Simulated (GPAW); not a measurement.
Entries from a set of simulations; values are calculated unless marked as measured.

```
! title: Ballistic transport through a Ti chain with one Na atom in line, cheap and dear
! method: GPAW LCAO, PAW setups; Landauer transmission from Green's functions with principal layers (ASE), zero bias (and 1 further level or step)
! program: GPAW 26.7.0
! settings of one run: DZP basis, PBE, grid spacing 0.2 Å, smearing width 0.1 eV, energies (-3, 3, 0.075) eV, broadening 0.0001 eV, 1×1×2 SCF mesh, 10 k-points along the leads, period 11.5 Å, temperature 300 K, bias (0.1, 0.2, 0.5, 1, 1.5, 2) V
! cost: 6 runs, 17 min in all on 1 thread of Arm Neoverse V1, shared host (the runs of this entry)
! notes: The geometry was built from estimated bond lengths and not relaxed, so the numbers describe this model structure. The run had no spin polarisation, so a magnetic state, which chains and small molecules with open shells often have, wasn’t tested. The currents use the zero-bias T(E) throughout, which holds only while the bias is small against the distance to the nearest feature.
! conductance: 0.844 G₀
! transmission at the Fermi level, mean of the spins: 0.844
CELL_PARAMETERS angstrom
9.00000 0.00000 0.00000
0.00000 9.00000 0.00000
0.00000 0.00000 35.39020
ATOMIC_POSITIONS crystal
Ti 0.50000 0.50000 0.03249
Ti 0.50000 0.50000 0.09748
Ti 0.50000 0.50000 0.16247
Ti 0.50000 0.50000 0.22746
Ti 0.50000 0.50000 0.29245
Ti 0.50000 0.50000 0.35744
Ti 0.50000 0.50000 0.42243
Na 0.50000 0.50000 0.50000
Ti 0.50000 0.50000 0.57757
Ti 0.50000 0.50000 0.64256
Ti 0.50000 0.50000 0.70755
Ti 0.50000 0.50000 0.77254
Ti 0.50000 0.50000 0.83753
Ti 0.50000 0.50000 0.90252
Ti 0.50000 0.50000 0.96751
```

[Logs are printed without paths, hosts, clocks, repeated set-up lines and the standing remarks that a program may print on its own settings, such as how far it seeks lower states.]

[Hosts, paths, dates, database ids (printed as entryN), source tags and the programs' standing remarks are cut or masked in the printed files.]
